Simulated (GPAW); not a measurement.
# Near-edge structure at the Ga K edge of zinc-blende (GaAs)₁₋ₓ(GaP)ₓ at x = 1, part 2 of 2

What does the Ga K edge look like in zinc-blende (GaAs)₁₋ₓ(GaP)ₓ at x = 1?

GPAW 26.7.0; X-ray absorption from dipole matrix elements to empty bands, plane-wave PAW LDA.

So far. Step 2 (Ground state of the crystal): The mesh shows a gap of 1.51 eV. The excited electron is kept all the same, so that all members of the series, with or without a gap, are treated alike.

## 4. Spectrum with XCH, Ga atom 1

The holes are 7.7 Å apart. In GPAW the data set carries the hole's charge, so charge=0 means a charged cell and charge=-1 a neutral one. The excited electron is kept in the cell, where it fills the lowest empty states and screens the hole. After the field has converged, empty bands are computed with the density fixed and the dipole matrix elements are summed.

The absorber has 4 P at 2.36 Å (tetrahedral).

xas.py

```python
import numpy as np
from ase import Atoms
from ase.parallel import parprint, paropen
from gpaw import GPAW, PW, FermiDirac, Mixer, MixerDif, setup_paths
from gpaw.test import gen
setup_paths.insert(0, '.')
gen('Ga', name='fch1s', xcname='LDA', corehole=(1, 0, 1), write_xml=True)
from gpaw.mpi import world
world.barrier()

atoms = Atoms('GaPGaPGaPGaPGaPGaPGaPGaP',
    cell=[[0, 5.451, 5.451],
     [5.451, 0, 5.451],
     [5.451, 5.451, 0]],
    scaled_positions=[[0, 0, 0],
     [0.125, 0.125, 0.125],
     [0, 0, 0.5],
     [0.125, 0.125, 0.625],
     [0, 0.5, 0],
     [0.125, 0.625, 0.125],
     [0, 0.5, 0.5],
     [0.125, 0.625, 0.625],
     [0.5, 0, 0],
     [0.625, 0.125, 0.125],
     [0.5, 0, 0.5],
     [0.625, 0.125, 0.625],
     [0.5, 0.5, 0],
     [0.625, 0.625, 0.125],
     [0.5, 0.5, 0.5],
     [0.625, 0.625, 0.625]],
    pbc=True)
atoms.calc = calc = GPAW(legacy_gpaw=True, mode=PW(400, force_complex_dtype=True), xc='LDA', setups={0: 'fch1s'},
    kpts={'size': (3, 3, 3), 'gamma': True}, occupations=FermiDirac(0.04),
    charge=-1, mixer=Mixer(0.1, 5, 50), maxiter=150,
    convergence={'density': 0.0001, 'eigenstates': 1e-6}, txt='scf.txt')
energy = atoms.get_potential_energy() + calc.get_reference_energy()
ef = calc.get_fermi_level()
out = dict(energy=energy, fermi=ef, forces=atoms.get_forces().tolist())
parprint(f'all-electron energy {energy:.4f} eV, Fermi level {ef:.4f} eV')
ev = np.array([[calc.get_eigenvalues(k, s) for k in range(len(calc.get_ibz_k_points()))] for s in range(calc.get_number_of_spins())])
out['homo'], out['lumo'], out['counts'] = ev[ev < ef].max(), ev[ev > ef].min(), sorted(set((ev < ef).sum((0, 2)).tolist()))
out['filled'] = (ev[:, 0] < ef).sum(1).tolist()

from ase.units import Ha
from gpaw.xas import dipole_matrix_elements
nb = int(calc.get_number_of_electrons() / 2) + 166
top, nb = nb, nb + 8 + nb // 12
nscf = calc.fixed_density(kpts={'size': (4, 4, 4), 'gamma': True}, nbands=nb,
    convergence={'bands': top, 'eigenstates': 5e-3}, maxiter=60, txt='nscf.txt')
cell = atoms.cell.array
ops = [cell.T @ U.T @ np.linalg.inv(cell.T) for U in nscf.wfs.kd.symmetry.op_scc]
filled = [32]  # bands filled in the ground state, by spin
E = np.arange(-6, 30, 0.1)
fwhm = np.interp(E, [4, 25], [1.82, 3.5])
Y, X, zero, highest = 0, 0, 1e9, 1e9
for spin in range(nscf.get_number_of_spins()):
    wfs = nscf.wfs
    mine = wfs.bd.get_slice()  # this rank's bands
    A = dipole_matrix_elements(wfs.setups[0])
    eps = np.zeros((wfs.kd.nibzkpts, nb))
    d = np.zeros((3, A.shape[1], wfs.kd.nibzkpts, nb), complex)
    for kpt in wfs.kpt_u:
        if kpt.s == spin and 0 in kpt.P_ani:
            eps[kpt.k, mine] = kpt.eps_n * Ha
            d[:, :, kpt.k, mine] = (kpt.weight * wfs.nspins / 2) ** 0.5 * np.inner(A, kpt.P_ani[0])
    world.sum(eps)
    world.sum(d)
    T = np.einsum('amkn,bmkn->abkn', d, d.conj()).real
    T = sum(np.einsum('ai,ijkn,bj->abkn', R, T, R) for R in ops) / len(ops)
    empty = np.ones_like(eps, bool) & (np.arange(nb) >= filled[spin])
    zero, highest = min(zero, eps[empty].min()), min(highest, eps[:, top - 1].min())
    lines = [(eps, T, empty)] if spin == 0 else lines + [(eps, T, empty)]
for eps, T, empty in lines:
    f = np.einsum('aakn->akn', T).reshape(3, -1)
    x = eps.ravel() - zero
    w = np.interp(x, E, fwhm) / 2.35482
    g = np.exp(-0.5 * ((E[:, None] - x) / w) ** 2) / (w * (2 * np.pi) ** 0.5)
    Y = Y + (f * empty.ravel()) @ g.T
    X = X + (f * ~empty.ravel()) @ g.T
out.update(E=E.round(2).tolist(), xas=Y.tolist(), xes=X.tolist(), zero=zero, valid=highest - zero, nk=len(eps), nb=nb)
for i in range(0, len(E), 10):
    parprint(f'{E[i]:7.2f}', *(f'{v:10.3e}' for v in Y[:, i]))
import json
with paropen('out.json', 'w') as f:
    json.dump(out, f)
```

Started as:

```sh
OMP_NUM_THREADS=1 mpirun -n 4 gpaw python xas.py
```

Numbers of over 12 decimals in the logs are rounded to 6 here.

The program printed:

```text
Input parameters:
  charge: -1
  convergence: {density: 0.0001,
                eigenstates: 1e-06}
  kpts: {gamma: True,
         size: (3, 3, 3)}
  maxiter: 150
  mixer: {backend: pulay,
          beta: 0.1,
          method: separate,
          nmaxold: 5,
          weight: 50}
  mode: {ecut: 400.0,
         force_complex_dtype: True,
         name: pw}
  occupations: {fixmagmom: False,
                name: fermi-dirac,
                width: 0.04}
  setups: {0: fch1s}

Initialize ...

[... PAW data sets ...]

Reference energy: -486255.732581  # eV

Spin-paired calculation

[... convergence settings ...]
Symmetries present (total): 24
  [... symmetry matrices ...]

27 k-points: 3 x 3 x 3 Monkhorst-Pack grid
4 k-points in the irreducible part of the Brillouin zone
       k-points in crystal coordinates                weights
   0:     0.00000000    0.00000000    0.00000000          1/27
   1:     0.33333333    0.33333333   -0.33333333         12/27
   2:     0.33333333    0.33333333    0.00000000          6/27
   3:     0.33333333    0.33333333    0.33333333          8/27

Wave functions: Plane wave expansion
  Cutoff energy: 400.000 eV
  Number of coefficients (min, max): 5866, 5961
  Pulay-stress correction: 0.000000 eV/Ang^3 (de/decut=0.000000)
  Using FFTW library
  Wavefunction extrapolation:
    Improved wavefunction reuse through dual PAW basis

Occupation numbers: Fermi-Dirac:
  width: 0.0400  # eV

Eigensolver
   Davidson(niter=2)

Densities:
  Coarse grid: 36*36*36 grid
  Fine grid: 72*72*72 grid
  Total Charge: 0.000000

Density mixing:
  Method: separate
  Backend: pulay
  Linear mixing parameter: 0.1
  old densities: 5
  Width of damping distribution: 1.1
  Damping of long wavelength oscillations: 50

[... Hamiltonian set-up ...]
Number of atoms: 16
Number of atomic orbitals: 64
Number of bands in calculation: 43
Number of valence electrons: 65
Bands to converge: occupied

... initialized

Initializing position-dependent things.

Density initialized from atomic densities
Creating initial wave functions:
  43 bands from LCAO basis set

                             P
                    P
                        Ga
                      P
                Ga
             P    Ga       P

         Ga       P    Ga
                    P
              Ga
            P
                Ga
       Ga

Atomic positions and initial magnetic moments

Positions:
   0 Ga     0.000000    0.000000    0.000000    ( 0.0000,  0.0000,  0.0000)
   1 P      1.362750    1.362750    1.362750    ( 0.0000,  0.0000,  0.0000)
   2 Ga     2.725500    2.725500    0.000000    ( 0.0000,  0.0000,  0.0000)
   3 P      4.088250    4.088250    1.362750    ( 0.0000,  0.0000,  0.0000)
   4 Ga     2.725500    0.000000    2.725500    ( 0.0000,  0.0000,  0.0000)
   5 P      4.088250    1.362750    4.088250    ( 0.0000,  0.0000,  0.0000)
   6 Ga     5.451000    2.725500    2.725500    ( 0.0000,  0.0000,  0.0000)
[...]
13 P      4.088250    4.088250    6.813750    ( 0.0000,  0.0000,  0.0000)
  14 Ga     5.451000    5.451000    5.451000    ( 0.0000,  0.0000,  0.0000)
  15 P      6.813750    6.813750    6.813750    ( 0.0000,  0.0000,  0.0000)

Unit cell:
           periodic     x           y           z      points  spacing
  1. axis:    yes    0.000000    5.451000    5.451000    36     0.1748
  2. axis:    yes    5.451000    0.000000    5.451000    36     0.1748
  3. axis:    yes    5.451000    5.451000    0.000000    36     0.1748

  Lengths:   7.708878   7.708878   7.708878
  Angles:   60.000000  60.000000  60.000000

Effective grid spacing dv^(1/3) = 0.1908

iter:   1   -94.499398
iter:   2   -92.806692   -1.47  -0.80
iter:   3   -91.051608   -1.22  -0.87
iter:   4   -90.873086   -2.39  -1.13
iter:   5   -90.883728   -2.46  -1.32
iter:   6   -90.876662c  -2.38  -1.72
iter:   7   -90.830213   -3.26  -1.89
iter:   8   -90.831412   -4.27  -2.29
iter:   9   -90.824880c  -3.56  -2.25
iter:  10   -90.824619c  -4.73  -2.83
iter:  11   -90.824501c  -5.93  -2.96
iter:  12   -90.824484c  -5.53  -3.11
iter:  13   -90.824463c  -6.30c -3.56
iter:  14   -90.824473c  -6.60c -3.60
iter:  15   -90.824458c  -6.68c -3.80
iter:  16   -90.824458c  -7.91c -4.20c

Converged after 16 iterations.

Dipole moment: (-24.539734, -24.539734, -24.539734) |e|*Ang

Energy contributions relative to reference atoms: (reference = -486255.732581)

Kinetic:       +205.597176
Potential:     -184.478032
External:        +0.000000
XC:            -111.981851
Entropy (-ST):   -0.016768
Local:           +0.046632
SIC:             +0.000000
--------------------------
Free energy:    -90.832842
Extrapolated:   -90.824458

Showing only first 2 kpts
 Kpt  Band  Eigenvalues  Occupancy
  0    30      4.68650    2.00000
  0    31      4.68650    2.00000
  0    32      5.29661    2.00000
  0    33      6.05179    1.67586

  1    30      3.17400    2.00000
  1    31      4.16885    2.00000
  1    32      6.72486    0.00000
[...]
Fermi level: 6.11750

No gap
No difference between direct/indirect transitions

Forces in eV/Ang:
  0 Ga    0.00000   -0.00000   -0.00000
  1 P     0.07789    0.07789    0.07789
  2 Ga    0.00000   -0.00000   -0.17253
  3 P    -0.07789   -0.07789    0.07789
  4 Ga    0.00000   -0.17253    0.00000
  5 P    -0.07789    0.07789   -0.07789
  6 Ga    0.17253    0.00000    0.00000
[...]
13 P    -0.00143   -0.00143    0.00143
 14 Ga   -0.00000    0.00000    0.00000
 15 P     0.00143    0.00143    0.00143
Scalar-relativistic atomic LDA calculation for Ga (Gallium, Z=31)
Core hole in 1s state (1s occupation: 1.0)
600 radial gridpoints.
|------------------------------------------------|
|------------------------------------------------|
[... the atom generator's iteration count ...]

Energy contributions:
-------------------------
Kinetic:    +1579.917338
XC:           -64.056343
Potential:  -3074.711888
-------------------------
Total:      -1558.850893

state      eigenvalue         ekin         rmax
-----------------------------------------------
1s^1.0 :  -388.741484   489.682052        0.032
2s^2.0 :   -49.583735    96.650470        0.179
2p^6.0 :   -44.241157    95.698510        0.142
3s^2.0 :    -6.342800    22.075605        0.550
3p^6.0 :    -4.562405    20.108727        0.544
3d^10.0:    -1.437339    15.083525        0.500
4s^2.0 :    -0.729245     2.681465        1.725
4p^1.0 :    -0.423197     1.741532        2.075
-----------------------------------------------
(units: Bohr and Hartree)

Generating PAW setup
Kinetic energy of the core from tauc = 1587.646789
Cutoffs:
rc(s)=2.200
rc(p)=2.200
rc(d)=2.200
rc(vbar)=1.980
rc(comp)=2.200
rc(nct)=2.200

Kinetic energy of the core states: 1572.812876
Charge: 1.0
Core electrons: 27.0
Valence electrons: 3.0
Pseudo-core charge: 1.215894
Shape function alpha=2.066
Pseudo-electron charge 4.660881
state    eigenvalue         norm
--------------------------------
4s(2) :    -0.729245     1.209524
*s    :     0.270755
4p(1) :    -0.423197     1.025939
*p    :     0.576803
*d    :     0.000000
--------------------------------

Diagonalizing with gridspacing h=0.050

state   all-electron     PAW
-------------------------------
4s:      -0.729245    -0.729478
4p:      -0.423197    -0.423398
*d:                   -0.111370
*f:                   -0.021469
-------------------------------
all-electron energy -486346.5570 eV, Fermi level 6.1175 eV
[...]
27.00  1.312e-07  1.312e-07  1.312e-07
  28.00  1.432e-07  1.432e-07  1.432e-07
  29.00  1.458e-07  1.458e-07  1.458e-07
```

The job ended after 44 s (4 MPI ranks of Intel Xeon at 2.60GHz (Ice Lake), shared host; peak memory 0.42 GiB; 2.9 min of CPU time).

The Ga K spectrum, Ga atom 1, excited-electron core hole (neutral cell) (energy from the bottom of the conduction band, which holds the excited electron; intensity scaled to a mean of 1 over the first 20 eV):

```tsv
E (eV)	intensity
-2.0	0.00
-1.4	0.00
-0.8	0.02
-0.2	0.10
0.4	0.28
1.0	0.55
1.6	0.83
2.2	1.10
2.8	1.38
3.4	1.64
4.0	1.71
4.6	1.52
5.2	1.22
5.8	0.99
6.4	0.90
7.0	0.93
7.6	0.97
8.2	0.93
8.8	0.88
9.4	0.91
10.0	1.00
10.6	1.09
11.2	1.13
11.8	1.11
12.4	1.05
13.0	1.01
13.6	1.00
14.2	0.98
14.8	0.95
15.4	0.90
16.0	0.88
16.6	0.89
17.2	0.91
17.8	0.90
18.4	0.86
19.0	0.81
19.6	0.78
20.2	0.78
20.8	0.80
21.4	0.81
22.0	0.80
22.6	0.77
23.2	0.73
23.8	0.69
24.4	0.68
25.0	0.69
25.6	0.72
```

Main maxima below 25 eV (height): 3.8 eV (1.72), 7.6 eV (0.97) and 11.2 eV (1.13). A K edge sees empty p states on the absorber.

The energy difference (zero at 10381 eV) isn't read as a photon energy: for so heavy an absorber the terms left out (the hole's spin, the functional's error) amount to tens of eV or more.

## 5. What came out

```
absorber and edge             : Ga K, atom 1 of the ground-state input (counted from 1)
surroundings                  : 4 P at 2.36 Å (tetrahedral)
highest intensity below 24 eV : 3.8 eV above the zero, height 1.72
```

In words: The Ga K edge of atom 1, with 4 P at 2.36 Å (tetrahedral), has its highest intensity of the first 24 eV at 3.8 eV above the zero, 1.7 times the mean level of the first 20 eV (Gaussian full width 1.82 eV up to 4 eV, rising linearly to 3.5 eV at 25 eV). The script folds with a Gaussian, whereas the core hole's own line is a Lorentzian, so the onset is too steep and the first peak too high. Lifetime broadening is put in by hand, and intensities beyond about 20 eV depend on it and on the partial waves; weight that the partial waves miss at high energy is lost.

[Banner, clock and machine lines of the logs are left out without a mark of their own.]

[Logs are printed without paths, hosts, clocks, repeated set-up lines and the standing remarks that a program may print on its own settings, such as how far it seeks lower states.]

[Hosts, paths, dates, database ids (printed as entryN), source tags and the programs' standing remarks are cut or masked in the printed files.]

[Lists of maxima count a maximum above −3 eV only where it reaches 4 % of the highest in the window and stands out from its surroundings by 2 % of it (1.5 % where it reaches 55 %); shoulders and weaker maxima are passed over, and of the rest the first, up to two pre-edge ones and the few strongest are named.]
